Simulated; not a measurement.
```xyz
17
Lattice="12.780 0.000 0.000 0.000 15.257 0.000 0.000 0.000 4.015" Properties=species:S:1:pos:R:3 subject="The perfect V wire along [110], 17 atoms a period" method="DFT PBE, plane waves, PAW; relaxation of a wire's period; PAW set soft_1 (and 1 further level or step)" program="unnamed code" settings_of_one_run="cutoff 420 eV, 1×1×19 k-mesh, Fermi-Dirac occupations, smearing width 0.05 eV, PAW set soft 1" cost="2 runs, 5 min in all on 4 threads of Intel Xeon Platinum 8375C at 2.90GHz (Ice Lake), shared host (the runs of this entry)" notes="This run has no spin polarisation, although V can carry a moment. Values taken over the cell’s volume include its vacuum." cell_length_pbe="4.015 Å" ballistic_conductance_by_band_crossings_a_lower_bound_pbe="5 G₀"
V     3.438    7.628    0.000
V     4.886    5.577    0.000
V     6.390    3.773    0.000
V     6.390    7.628    0.000
V     7.894    5.577    0.000
V     9.342    7.628    0.000
V     3.570    5.601    2.008
V     3.570    9.656    2.008
V     4.902    7.628    2.008
V     6.390    5.408    2.008
V     6.390    9.849    2.008
V     7.878    7.628    2.008
V     9.210    5.601    2.008
V     9.210    9.656    2.008
V     4.886    9.680    0.000
V     6.390   11.484    0.000
V     7.894    9.680    0.000
```

[Logs are printed without paths, hosts, clocks, repeated set-up lines and the standing remarks that a program may print on its own settings, such as how far it seeks lower states.]

[Hosts, paths, dates, database ids (printed as entryN), source tags and the programs' standing remarks are cut or masked in the printed files.]
